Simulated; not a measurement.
# InS monolayer: modes against biaxial strain in the plane of the sheet, part 2 of 2

Wanted: the shifts of the zone-centre modes of InS monolayer with strain.

DFT PBEsol, scalar-relativistic, plane waves, PAW; PAW set soft_1.

So far, highest optical mode at the zone centre (no LO-TO term) (cm⁻¹): step 4 (zone-centre response at rest) 290; step 6 (strain 5 %) 257.

### 7. Relaxation of a member: biaxial strain of -3 % in the plane of the sheet

The cell takes a biaxial strain of -3 % in the plane of the sheet. The cell is held, and the atoms relax in it.

Input file input.yaml:

```yaml
crystal:
  lattice:
    - [3.7288751359, 0.0, 0.0]
    - [-1.8644375679, 3.2293005952, 0.0]
    - [0.0, 0.0, 33.7]
  atoms:
    - { symbol: In, position: [0.3333333333, 0.6666666667, 0.3675504807] }
    - { symbol: In, position: [0.3333333333, 0.6666666667, 0.2852685104] }
    - { symbol: S, position: [0.6666666667, 0.3333333333, 0.4041249203] }
    - { symbol: S, position: [0.6666666667, 0.3333333333, 0.2486940708] }
  periodic: [true, true, false]
kpoints:
  mp_grid: { grid: [9, 9, 1] }
hamiltonian:
  xc: pbesol
  pseudopotentials: { kind: paw, paw: { folder: soft_1 }, xc_functional: pbe }
scf:
  occupations: { method: fixed }
output:
  forces: true
  stress: true
  eigenvalues: true
relax:
  adjacent_minimum: "off"
  f_tol: 0.001
  max_steps: 60
```

The run is started by

```bash
dft run input.yaml --threads 4 --pin off --max-ram 16384MiB --backend cpu --events-out ev --progress --plain --runs-dir out
```

Run time: 18 s. Hardware: 4 threads of Arm Neoverse V1, shared host; peak memory 0.66 GiB; 67 s of CPU time.

The steps of the relaxation:

```
step  energy less that of the first step (eV)  largest force component (eV/Å)
   1                                   0.0000                          0.1911
   2                                  -0.0037                          0.0710
   3                                  -0.0042                          0.0097
   4                                  -0.0042                          0.0059
   5                                  -0.0042                          0.0000
   6                                  -0.0042                          0.0000
```

The run keeps the 12 symmetry operations that it works with, so distortions that break them were not tested.

The atoms that moved most (Å):

| atom | dx | dy | dz | length |
| --- | --- | --- | --- | --- |
| S3 | 0.000 | 0.000 | 0.021 | 0.021 |
| S4 | 0.000 | 0.000 | -0.021 | 0.021 |

Final coordinates:

```xyz
4
Lattice="3.7289 0.0000 0.0000 -1.8644 3.2293 0.0000 0.0000 0.0000 33.7000" Properties=species:S:1:pos:R:3
In    0.0000    2.1529   12.3852
In    0.0000    2.1529    9.6148
S     1.8644    1.0764   13.6401
S     1.8644    1.0764    8.3599
```

Numbers from this step:

```yaml
gap_on_the_k_mesh: 2.384 eV
area_per_atom: 3.01 Å²
```

The largest force component left is 0.023 meV/Å.

### 8. Modes of this member: biaxial strain of -3 % in the plane of the sheet

The zone-centre modes follow for biaxial strain of -3 % in the plane of the sheet.

input.yaml, the sections that differ from step 7:

```yaml
crystal:
  lattice:
    - [3.7288751359, 0.0, 0.0]
    - [-1.8644375679, 3.2293005952, 0.0]
    - [0.0, 0.0, 33.7]
  atoms:
    - { symbol: In, position: [0.3333333333, 0.6666666667, 0.367514319] }
    - { symbol: In, position: [0.3333333333, 0.6666666667, 0.2853046721] }
    - { symbol: S, position: [0.6666666667, 0.3333333333, 0.4047511361] }
    - { symbol: S, position: [0.6666666667, 0.3333333333, 0.248067855] }
  periodic: [true, true, false]
output:
  eigenvalues: true
phonons:
  method: dfpt
# kpoints, hamiltonian, scf: as in step 7
# relax: removed
```

The job ended after 67 s (4 threads; peak memory 1.3 GiB).

Numbers from this step:

```yaml
sum_rule_residual_before_enforcement: 8.87e-5 eV/Å²
highest_optical_mode_at_the_zone_centre_no_lo_to_term: 309.1 cm⁻¹
lowest_optical_zone_centre_mode: 42.03 cm⁻¹
```

Without the LO-TO term. Patterns of degenerate modes are one choice out of their space. Modes at Γ, with each element's share of the kinetic energy:

| mode | frequency (cm⁻¹) | symmetry | In % | S % |
| --- | --- | --- | --- | --- |
| 1 | 0.0 | acoustic | 78 | 22 |
| 2 | 0.0 | acoustic | 78 | 22 |
| 3 | 0.0 | acoustic | 78 | 22 |
| 4 | 42.0 | E'' | 81 | 19 |
| 5 | 42.0 | E'' | 81 | 19 |
| 6 | 136.5 | A1' | 68 | 32 |
| 7 | 258.5 | E'' | 19 | 81 |
| 8 | 258.5 | E'' | 19 | 81 |
| 9 | 260.5 | E' | 22 | 78 |
| 10 | 260.5 | E' | 22 | 78 |
| 11 | 301.4 | A2'' | 22 | 78 |
| 12 | 309.1 | A1' | 32 | 68 |

The lowest optical mode is real, 42.0 cm⁻¹, and the highest lies at 309.1 cm⁻¹.

For the highest optical mode at the zone centre (no LO-TO term), step 4 gave 290 cm⁻¹; this run, with strain -3 %, gives 309 cm⁻¹ (+7 %).

### 9. All members side by side

The members are set side by side, also those not shown above.

Energies are extrapolated to zero smearing, and E0 is that at rest; the cell is clamped and the atoms are relaxed. State of the crystal along the series:

| strain (%) | E - E0 (meV/atom) | gap on mesh (eV) |
| --- | --- | --- |
| -3 | 15.45 | 2.384 |
| -2 | 6.716 | 2.226 |
| -1 | 1.64 | 2.058 |
| 0 | 0 | 1.886 |
| 1 | 1.577 | 1.713 |
| 2 | 6.17 | 1.54 |
| 3 | 13.58 | 1.37 |
| 4 | 23.61 | 1.204 |
| 5 | 36.1 | 1.043 |

Optical modes are counted from below at rest and tracked from member to member by their patterns, and modes that stay within 0.3 cm⁻¹ of each other stand once; labels, where given, are those at rest; the cell is clamped and the atoms are relaxed. Optical modes along the series:

```csv
strain (%),optical mode 1 E'' (cm⁻¹),optical mode 2 A1' (cm⁻¹),optical mode 3 E'' (cm⁻¹),optical mode 4 E' (cm⁻¹),optical mode 5 A2'' (cm⁻¹),optical mode 6 A1' (cm⁻¹)
-3,42.03,136.5,258.5,260.5,301.4,309.1
-2,42.13,136,255.9,258,294.9,302.7
-1,42.2,135.4,253.1,255.2,288.3,296.2
0,42.25,134.8,250,252.1,281.7,289.7
1,42.26,134.3,246.7,248.8,275,283.2
2,42.25,133.6,243.1,245.2,268.1,276.7
3,42.21,132.9,239.4,241.5,261.1,270.1
4,42.13,132.2,235.4,237.5,253.9,263.4
5,41.99,131.4,231.3,233.3,246.3,256.8
```

Value and slope at zero strain of a cubic (a lower polynomial where under five rows exist) through the rows within 2 % of rest. Slopes at rest:

```csv
mode,frequency (cm⁻¹),shift per percent of strain (cm⁻¹)
optical mode 1 E'',42.2,0.03
optical mode 2 A1',134.9,-0.58
optical mode 3 E'',250,-3.21
optical mode 4 E',252.1,-3.18
optical mode 5 A2'',281.7,-6.66
optical mode 6 A1',289.7,-6.49
```

### 10. What came out

```json
{
  "members": "9",
  "highest optical mode at the zone centre (no LO-TO term), at rest": "289.7 cm⁻¹",
  "optical mode 3 E'', shift per percent": "-3.21 cm⁻¹",
  "optical mode 4 E', shift per percent": "-3.18 cm⁻¹",
  "optical mode 5 A2'', shift per percent": "-6.66 cm⁻¹",
  "optical mode 6 A1', shift per percent": "-6.49 cm⁻¹"
}
```

What this shows: The fastest shift in the table of slopes is -6.7 cm⁻¹ for each percent (optical mode 5 A2''). These are harmonic frequencies at zero temperature: anharmonic shifts, linewidths and thermal expansion are left out. The starting cell was built on a prototype and not taken from a measurement. The PAW files were made for PBE; the program adapts parts of them to the functional of the run, but their partial waves stay those of PBE, an approximation that was not tested in this session. Only the zone centre was solved, so an instability at another wavevector cannot show here. In a sheet the LO-TO splitting vanishes at the zone centre, so no such term is missing here.

[Logs are printed without paths, hosts, clocks, repeated set-up lines and the standing remarks that a program may print on its own settings, such as how far it seeks lower states.]

[Hosts, paths, dates, database ids (printed as entryN), source tags and the programs' standing remarks are cut or masked in the printed files.]
